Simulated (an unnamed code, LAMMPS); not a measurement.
# Li+ BF4- in tetrahydrofuran and fluoroethylene carbonate at 300 K (159 atoms): cheaper and dearer calculations compared, part 2 of 3

One fixed geometry of Li+ BF4- in tetrahydrofuran and fluoroethylene carbonate at 300 K (159 atoms) is solved on a ladder of settings. A setting counts as converged where the r.m.s. difference of forces stays under 1 % of the r.m.s. force.

unnamed code; Kohn-Sham DFT, PBE+D3(BJ), PAW (set soft_2), plane waves.

The cell: 41 C, 26 O, 61 H, 23 F, 4 B and 4 Li. The network of contacts between molecules at the start is that of the classical potential that made the cell. The density was typed from a rule of thumb and may lie off the real one at this temperature. Only the Γ point is sampled, in a cell whose shortest periodic width is 12 Å.

So far. Step 4 (Accuracy high): Forces differ from the reference by 0.011 meV/Å r.m.s., 0.0011 % of their size, well within a tolerance of 1 %. Step 5 (Cutoff 500 eV): Forces differ from the reference by 4.6 meV/Å r.m.s., 0.47 % of their size, within a tolerance of 1 %; the energy by -3.3 meV/atom.

## 6. Functional PBEsol+D3(BJ)

PBEsol restores the gradient expansion of exchange for slowly varying densities and usually gives shorter bonds in solids than PBE. Besides, the parameters of the dispersion term change with the functional.

This step: Kohn-Sham DFT, PBEsol+D3(BJ), PAW (set soft_2), plane waves (unnamed code).

Contents of input.yaml:

```yaml
crystal:
  lattice:
    - [12.31489, 0.0, 0.0]
    - [0.0, 12.31489, 0.0]
    - [0.0, 0.0, 12.31489]
  atoms:
    [... the 159 atom lines of step 3 ...]
kpoints:
  mp_grid: { grid: [1, 1, 1] }
hamiltonian:
  xc: pbesol
  dispersion: d3bj
scf:
  occupations: { method: fixed }
output:
  forces: true
  stress: true
  populations: true
  dos:
    method: { smearing: { sigma: 0.1 } }
    de: 0.1
    projected: { site_lists: { B: [B], C: [C], F: [F], H: [H], Li: [Li] } }
  eigenvalues: true
```

On the command line:

```
$ dft run input.yaml --threads 8 --pin off --max-ram 15872MiB --backend cpu --events-out ev --progress --plain --runs-dir out
```

Numbers of over 12 decimals in the logs are rounded to 6 here.

Log:

```text
[...]
Crystal: 159 atoms, lattice volume = 1867.633 Å³
Basis set: ecut = 420 eV, 36377 PW (Γ), exchange–correlation on 180×180×180 points (8 copies of the dense FFT grid, shifted against one another)
Bands: 442, of which v1, the nominal top of the filled ones, is band 283 counted from 1 (282 counted from 0)
Symmetry: 1 space group operations
[...]
k-points: 1
[...]
SCF iter   1: F=—  HF=-45497.339507 eV  |F-HF|=—  |Δ(HF+E_count)|=         —  Δρ=9.10e-3  dr2=1.86e0  ethr=1.77e-3  ⟨swp⟩=5.0  Hψ=1562  notcnv=0  defer=157
[...]
SCF iter  10: F=—  HF=-45496.677024 eV  |F-HF|=—  |Δ(HF+E_count)|=   7.88e-7  Δρ=3.79e-6  dr2=2.57e-7  ethr=3.06e-10  ⟨swp⟩=2.0  Hψ=556  notcnv=0  defer=156
SCF iter  11: F=-45496.677024 eV  HF=-45496.677024 eV  |F-HF|=1.67e-8  |Δ(HF+E_count)|=   1.11e-7  Δρ=1.37e-6  dr2=3.74e-8  ethr=1.77e-11  ⟨swp⟩=18.0  Hψ=3311  notcnv=0
SCF 1 converged in 11 iterations: F = -45496.677024 eV  dr2 = 3.74e-8
[...]
SCF converged after 11 iterations
Free energy (F): -45496.677024 eV
[...]
Internal energy: -45496.677024 eV  (E = F + TS)
E sigma→0 (E₀):  -45496.677024 eV
Fermi energy:    -0.402788 eV
[...]
Σ components = -45496.677024   (vs F -45496.677024, Δ=0.00e0)
--- Forces (eV/Å), atoms counted from 1 ---
  atom   1  C      1.36772275     0.48394212     0.18810618
  atom   2  C     -1.72529166    -0.15177125     0.06229618
  atom   3  C      0.72481603    -0.19890247    -0.50550726
  atom   4  O      0.27972963     0.59929353    -0.10214925
[...]
atom 159  Li     0.16940916    -0.27353566    -0.23167307
  max |Σ_I F_I| component: 9.57e-5 eV/Å
--- Stress (GPa, compression-positive) ---
        1.612663       0.537838       0.185541
        0.537840       1.250287       0.960899
        0.185544       0.960898       1.534174
  P = ⅓ Tr σ = 1.4657 GPa (14.657 kbar)
--- Band table (eV) ---
[...]
--- Löwdin populations: 159 sites ---
  site symbol       q [e]
     0      C      4.2904
     1      C      4.2893
     2      C      4.0768
[...]
158     Li      2.2243
  spilling = 0.011170 (of n_electrons = 566.000000)
```

The job ended after 19 s (8 threads of Intel Xeon Platinum 8259CL at 2.50GHz (Skylake/Cascade Lake), shared host; peak memory 2.8 GiB).

Forces differ from the reference by 158 meV/Å r.m.s., 16 % of their size; the pressure by -1.00 GPa and the gap by -0.069 eV.

## 7. Support functions high

The cell is solved in localised support functions.

This step: Kohn-Sham DFT, PBE+D3(BJ), PAW (set soft_2), localised support functions (high) (unnamed code).

input.yaml, the sections that differ from step 6:

```yaml
hamiltonian:
  xc: pbe
  dispersion: d3bj
scf:
  occupations: { method: fixed }
  eigensolver: { kind: { support_functions: { accuracy: high } } }
  max_iter: 150
output:
  forces: true
  stress: true
  populations: true
  dos:
    method: { smearing: { sigma: 0.08 } }
    de: 0.1
    projected: { site_lists: { B: [B], C: [C], F: [F], H: [H], Li: [Li] } }
  eigenvalues: true
# crystal, kpoints: as in step 6
```

Log:

```text
Warning: scf.eigensolver.kind.support_functions: disabling space-group detection — the functions' gradient is summed over unrotated k-points, so no spatial operation reduces the k-mesh or symmetrises the density; time reversal is kept, so that k and −k are solved as one point where they differ and the mesh holds both, and exact exchange and, on two spinor components, a DFT+U term hold to it where the run has them: [...]
Warning: basis.ecutwfc = 795 eV, auto-derived: no grid that the accuracy of the support functions lays serves the files at the lower one that their records recommend; a deck with other species or settings can derive another value
settings of this run that can trade accuracy for cost: scf.eigensolver.kind.support_functions [...]
Engine: dft, x86_64-unknown-linux-gnu
Pseudopotentials: kind: paw
Pseudopotential: C, paw, valence charge 4, recommended cutoff 420 eV (normal), C.paw
Pseudopotential: O, paw, valence charge 6, recommended cutoff 420 eV (normal), O.paw
Pseudopotential: H, paw, valence charge 1, recommended cutoff 420 eV (normal), H.paw
Pseudopotential: F, paw, valence charge 7, recommended cutoff 420 eV (normal), F.paw
Pseudopotential: B, paw, valence charge 3, recommended cutoff 420 eV (normal), B.paw
Pseudopotential: Li, paw, valence charge 3, recommended cutoff 420 eV (normal), Li.paw
[... 5 lines on functional and potentials left out ...]
Error: memory limit exceeded: the `scf loop` phase needs 19.37 GiB against the run's memory maximum of 15.50 GiB; largest carriers: support functions 13.12 GiB, kept support functions 2.46 GiB, density mixer 1.20 GiB, ion tables 0.93 GiB, unmodelled-tail allowance 0.47 GiB; [...]
with nothing else changed it takes a maximum of at least 19.37 GiB, with nothing to spare, and 21.31 GiB leaves up to a tenth: --max-ram 21.31GiB where that set the maximum, else more of the term that did, and with no share typed, where 21.31 GiB is over 0.88 of the host's memory or its container's limit, [...]
```

Wall time 8.1 s (8 threads); peak memory 1 GiB.

The run ended with an error.

The program's message: “Error: memory limit exceeded: the `scf loop` phase needs 19.37 GiB against the run's memory maximum of 15.50 GiB; largest carriers: support functions 13.12 GiB, kept support functions 2.46 GiB, densit …”

The refusal is over memory: the job needs 19.37 GiB where 15.50 GiB were allowed.

## 8. Support functions high

After the refusal for memory the run is tried again with basis.xc_grid typed, in the hope of saving memory. Against the reference, the basis becomes support functions and the exchange-correlation grid changes.

Edit input.yaml of step 7 so:

```diff
@@ -25 +25,3 @@
   eigenvalues: true
+basis:
+  xc_grid: 1
```

Log:

```text
Warning: scf.eigensolver.kind.support_functions: disabling space-group detection — the functions' gradient is summed over unrotated k-points, so no spatial operation reduces the k-mesh or symmetrises the density; time reversal is kept, so that k and −k are solved as one point where they differ and the mesh holds both, and exact exchange and, on two spinor components, a DFT+U term hold to it where the run has them: [...]
Warning: basis.ecutwfc = 795 eV, auto-derived: no grid that the accuracy of the support functions lays serves the files at the lower one that their records recommend; a deck with other species or settings can derive another value
Warning: support functions under the default level of basis.xc_grid: at basis.xc_grid: 1 exchange and correlation are summed on fewer points, where forces can miss the bounds of the functions' level; take no difference of energies between a run at 1 and one at another level, and run at basis.xc_grid: [...]
settings of this run that can trade accuracy for cost: scf.eigensolver.kind.support_functions [...]
Engine: dft, x86_64-unknown-linux-gnu
Pseudopotentials: kind: paw
Pseudopotential: C, paw, valence charge 4, recommended cutoff 420 eV (normal), C.paw
Pseudopotential: O, paw, valence charge 6, recommended cutoff 420 eV (normal), O.paw
Pseudopotential: H, paw, valence charge 1, recommended cutoff 420 eV (normal), H.paw
Pseudopotential: F, paw, valence charge 7, recommended cutoff 420 eV (normal), F.paw
Pseudopotential: B, paw, valence charge 3, recommended cutoff 420 eV (normal), B.paw
Pseudopotential: Li, paw, valence charge 3, recommended cutoff 420 eV (normal), Li.paw
[... 5 lines on functional and potentials left out ...]
Error: memory limit exceeded: the `scf loop` phase needs 19.27 GiB against the run's memory maximum of 15.50 GiB; largest carriers: support functions 13.12 GiB, kept support functions 2.46 GiB, density mixer 1.20 GiB, iteration grids 0.76 GiB, ion tables 0.57 GiB; wavefunction blocks cannot be spilled: a run on support functions holds no wavefunction block
with nothing else changed it takes a maximum of at least 19.28 GiB, with nothing to spare, and 21.20 GiB leaves up to a tenth: --max-ram 21.20GiB where that set the maximum, else more of the term that did, and with no share typed, where 21.20 GiB is over 0.88 of the host's memory or its container's limit, [...]
```

It took 8.2 s on 8 threads; peak memory 1.1 GiB.

The run ended with an error.

The program's message: “Error: memory limit exceeded: the `scf loop` phase needs 19.27 GiB against the run's memory maximum of 15.50 GiB; largest carriers: support functions 13.12 GiB, kept support functions 2.46 GiB, densit …”

The refusal is over memory: the job needs 19.27 GiB where 15.50 GiB were allowed.

## 9. Dispersion off

The dispersion term is taken out, to show its share in the forces. Such a term doesn't depend on the density, so the levels stay.

This step: Kohn-Sham DFT, PBE, PAW (set soft_2), plane waves (unnamed code).

input.yaml, the sections that differ from step 8:

```yaml
hamiltonian:
  xc: pbe
scf:
  occupations: { method: fixed }
# crystal, kpoints, output: as in step 8
# basis: removed
```

Log:

```text
[...]
Crystal: 159 atoms, lattice volume = 1867.633 Å³
Basis set: ecut = 420 eV, 36377 PW (Γ), exchange–correlation on 180×180×180 points (8 copies of the dense FFT grid, shifted against one another)
Bands: 442, of which v1, the nominal top of the filled ones, is band 283 counted from 1 (282 counted from 0)
Symmetry: 1 space group operations
[...]
k-points: 1
[...]
SCF iter   1: F=—  HF=-46053.167627 eV  |F-HF|=—  |Δ(HF+E_count)|=         —  Δρ=6.41e-3  dr2=1.41e0  ethr=1.77e-3  ⟨swp⟩=5.0  Hψ=1561  notcnv=0  defer=157
[...]
SCF iter  10: F=—  HF=-46052.607915 eV  |F-HF|=—  |Δ(HF+E_count)|=   1.03e-7  Δρ=2.72e-6  dr2=1.47e-7  ethr=2.84e-10  ⟨swp⟩=2.0  Hψ=553  notcnv=0  defer=157
SCF iter  11: F=-46052.607915 eV  HF=-46052.607915 eV  |F-HF|=2.58e-8  |Δ(HF+E_count)|=   4.47e-9  Δρ=1.48e-6  dr2=3.82e-8  ethr=1.77e-11  ⟨swp⟩=17.0  Hψ=3219  notcnv=0
SCF 1 converged in 11 iterations: F = -46052.607915 eV  dr2 = 3.82e-8
[...]
SCF converged after 11 iterations
Free energy (F): -46052.607915 eV
[...]
Internal energy: -46052.607915 eV  (E = F + TS)
E sigma→0 (E₀):  -46052.607915 eV
Fermi energy:    -0.434410 eV
[...]
Σ components = -46052.607915   (vs F -46052.607915, Δ=0.00e0)
--- Forces (eV/Å), atoms counted from 1 ---
  atom   1  C      1.29550597     0.80759521     0.25308387
  atom   2  C     -2.05290299    -0.16694557     0.02539145
  atom   3  C      0.52658022    -0.55497259    -0.41495294
  atom   4  O      0.49938745     0.47016282    -0.08433922
[...]
atom 159  Li     0.19284282    -0.26251084    -0.24055375
  max |Σ_I F_I| component: 7.49e-5 eV/Å
--- Stress (GPa, compression-positive) ---
        3.242840       0.412328       0.111493
        0.412332       2.721023       0.829644
        0.111498       0.829642       3.248516
  P = ⅓ Tr σ = 3.0708 GPa (30.708 kbar)
--- Band table (eV) ---
[...]
--- Löwdin populations: 159 sites ---
  site symbol       q [e]
     0      C      4.2773
     1      C      4.2761
     2      C      4.0622
[...]
158     Li      2.2199
  spilling = 0.011414 (of n_electrons = 566.000000)
```

Elapsed: 20 s, on 8 threads; peak memory 2.8 GiB.

Forces differ from the reference by 11 meV/Å r.m.s., 1.1 % of their size; the pressure by +0.61 GPa.

## 10. Own harder PAW set (1050 eV)

The potentials are swapped, which tests an error that a higher cutoff doesn't remove. Both sets freeze the same number of core electrons. Besides, the cutoff goes from 420 to 1050 eV.

This step: Kohn-Sham DFT, PBE+D3(BJ), PAW (dft set), plane waves (unnamed code).

Edit input.yaml of step 9 so:

```diff
@@ -11,2 +11,4 @@
   xc: pbe
+  dispersion: d3bj
+  pseudopotentials: { kind: paw, source: dft }
 scf:
@@ -18,3 +20,3 @@
   dos:
-    method: { smearing: { sigma: 0.08 } }
+    method: { smearing: { sigma: 0.1 } }
     de: 0.1
```

Log:

```text
[...]
Crystal: 159 atoms, lattice volume = 1867.633 Å³
Basis set: ecut = 1050 eV, 144253 PW (Γ), exchange–correlation on 300×300×300 points (8 copies of the dense FFT grid, shifted against one another)
Bands: 442, of which v1, the nominal top of the filled ones, is band 283 counted from 1 (282 counted from 0)
Symmetry: 1 space group operations
[...]
k-points: 1
[...]
SCF iter   1: F=—  HF=-46241.364193 eV  |F-HF|=—  |Δ(HF+E_count)|=         —  Δρ=2.19e-1  dr2=2.26e3  ethr=3.10e-3  ⟨swp⟩=5.0  Hψ=1885  notcnv=0  defer=152
[...]
SCF iter  16: F=—  HF=-46060.691588 eV  |F-HF|=—  |Δ(HF+E_count)|=   3.01e-8  Δρ=2.95e-6  dr2=1.65e-7  ethr=1.62e-10  ⟨swp⟩=2.0  Hψ=556  notcnv=0  defer=157
SCF iter  17: F=-46060.691588 eV  HF=-46060.691588 eV  |F-HF|=1.20e-8  |Δ(HF+E_count)|=   2.94e-9  Δρ=1.18e-6  dr2=2.62e-8  ethr=1.77e-11  ⟨swp⟩=26.0  Hψ=4513  notcnv=0
SCF 1 converged in 17 iterations: F = -46060.691588 eV  dr2 = 2.62e-8
[...]
SCF converged after 17 iterations
Free energy (F): -46060.691588 eV
[...]
Internal energy: -46060.691588 eV  (E = F + TS)
E sigma→0 (E₀):  -46060.691588 eV
Fermi energy:    -0.446479 eV
[...]
Σ components = -46060.691588   (vs F -46060.691588, Δ=0.00e0)
--- Forces (eV/Å), atoms counted from 1 ---
  atom   1  C      1.29568130     0.82180328     0.25497934
  atom   2  C     -2.05869945    -0.16537984     0.01789132
  atom   3  C      0.51814595    -0.58276325    -0.41269273
  atom   4  O      0.52796981     0.45175381    -0.08858350
[...]
atom 159  Li     0.18071073    -0.26311068    -0.23442629
  max |Σ_I F_I| component: 9.50e-5 eV/Å
--- Stress (GPa, compression-positive) ---
        2.659695       0.403375       0.085761
        0.403375       2.124834       0.781413
        0.085761       0.781413       2.714148
  P = ⅓ Tr σ = 2.4996 GPa (24.996 kbar)
--- Band table (eV) ---
[...]
--- Löwdin populations: 159 sites ---
  site symbol       q [e]
     0      C      4.2651
     1      C      4.2645
     2      C      4.0429
[...]
158     Li      2.2224
  spilling = 0.011438 (of n_electrons = 566.000000)
```

Elapsed: 1.8 min, on 8 threads; peak memory 9.7 GiB.

Keys that differ from the reference: hamiltonian.pseudopotentials.kind = "paw" and hamiltonian.pseudopotentials.source = "dft".

Forces differ from the reference by 12 meV/Å r.m.s., 1.3 % of their size; the pressure by +0.037 GPa and the gap by +0.0083 eV. It took 1.8 min and 17 cycles; the reference's time can't be set against it, since the two runs asked for unlike analyses.

## 11. Changed: scf.algorithm = "density_mixing"

Changed here: scf.algorithm = "density_mixing".

This step: Kohn-Sham DFT, PBE+D3(BJ), PAW (set soft_2), plane waves (unnamed code).

Edit input.yaml of step 10 so:

```diff
@@ -12,5 +12,5 @@
   dispersion: d3bj
-  pseudopotentials: { kind: paw, source: dft }
 scf:
   occupations: { method: fixed }
+  algorithm: density_mixing
 output:
```

Log:

```text
[...]
Crystal: 159 atoms, lattice volume = 1867.633 Å³
Basis set: ecut = 420 eV, 36377 PW (Γ), exchange–correlation on 180×180×180 points (8 copies of the dense FFT grid, shifted against one another)
Bands: 442, of which v1, the nominal top of the filled ones, is band 283 counted from 1 (282 counted from 0)
Symmetry: 1 space group operations
[...]
k-points: 1
[...]
SCF iter   1: F=—  HF=-46060.740929 eV  |F-HF|=—  |Δ(HF+E_count)|=         —  Δρ=6.41e-3  dr2=1.41e0  ethr=1.77e-3  ⟨swp⟩=5.0  Hψ=1561  notcnv=0  defer=157
[...]
SCF iter  10: F=—  HF=-46060.181217 eV  |F-HF|=—  |Δ(HF+E_count)|=   1.03e-7  Δρ=2.72e-6  dr2=1.47e-7  ethr=2.84e-10  ⟨swp⟩=2.0  Hψ=553  notcnv=0  defer=157
SCF iter  11: F=-46060.181217 eV  HF=-46060.181217 eV  |F-HF|=2.58e-8  |Δ(HF+E_count)|=   4.47e-9  Δρ=1.48e-6  dr2=3.82e-8  ethr=1.77e-11  ⟨swp⟩=17.0  Hψ=3219  notcnv=0
SCF 1 converged in 11 iterations: F = -46060.181217 eV  dr2 = 3.82e-8
[...]
SCF converged after 11 iterations
Free energy (F): -46060.181217 eV
[...]
Internal energy: -46060.181217 eV  (E = F + TS)
E sigma→0 (E₀):  -46060.181217 eV
Fermi energy:    -0.434410 eV
[...]
Σ components = -46060.181217   (vs F -46060.181217, Δ=0.00e0)
--- Forces (eV/Å), atoms counted from 1 ---
  atom   1  C      1.29677265     0.81216014     0.25258971
  atom   2  C     -2.04992997    -0.16505265     0.02109515
  atom   3  C      0.53818578    -0.55882106    -0.42229856
  atom   4  O      0.50750522     0.46538547    -0.08844814
[...]
atom 159  Li     0.18170966    -0.26163165    -0.23381513
  max |Σ_I F_I| component: 7.49e-5 eV/Å
--- Stress (GPa, compression-positive) ---
        2.617316       0.407873       0.092392
        0.407877       2.100473       0.796716
        0.092396       0.796715       2.670035
  P = ⅓ Tr σ = 2.4626 GPa (24.626 kbar)
--- Band table (eV) ---
[...]
--- Löwdin populations: 159 sites ---
  site symbol       q [e]
     0      C      4.2773
     1      C      4.2761
     2      C      4.0622
[...]
158     Li      2.2199
  spilling = 0.011414 (of n_electrons = 566.000000)
```

Run time: 19 s. Hardware: 8 threads; peak memory 2.8 GiB.

Forces differ from the reference by 0 meV/Å r.m.s., 0 % of their size. The change had no effect here: energy, forces and cycles are those of the reference.

Runs without a result: support functions high (refused); support functions high (refused).

## 12. All settings compared

Each row is set against the plane-wave reference (Kohn-Sham DFT, PBE+D3(BJ), PAW (set soft_2), plane waves; r.m.s. force component 0.972 eV/Å). Energies are set beside the reference only for runs with its functional, potentials and electron count. The program adds a Pulay correction for the finite basis to its stress, so pressure follows the cutoff otherwise than in a code without one. Times are for 8 threads of Intel Xeon Platinum 8259CL at 2.50GHz (Skylake/Cascade Lake), shared host. The reference's time includes ELF and grids, which some other runs skip.

```csv
run,"Δ force, r.m.s. (meV/Å)",share of r.m.s. force (%),Δ energy (meV/atom),Δ pressure (GPa),Δ gap (eV),cycles,time,host memory (GiB)
reference,-,-,-,-,-,11,21 s,2.8
accuracy high,0.011,0.0011,0,0,0,13,24 s,2.8
cutoff 500 eV,4.59,0.472,-3.27,-0.0033,7.0e-4,11,24 s,3.3
functional PBEsol+D3(BJ),158,16.3,-,-0.997,-0.0687,11,19 s,2.8
dispersion off,11.1,1.14,-,0.608,0,11,20 s,2.8
own harder PAW set (1050 eV),12.2,1.26,-,0.037,0.0083,17,1.8 min,9.7
scf.algorithm = "density_mixing",0,0,0,0,0,11,19 s,2.8
```

(Continued in part 3 of 3.)

[Logs are printed without paths, hosts, clocks, repeated set-up lines and the standing remarks that a program may print on its own settings, such as how far it seeks lower states.]

[Hosts, paths, dates, database ids (printed as entryN), source tags and the programs' standing remarks are cut or masked in the printed files.]
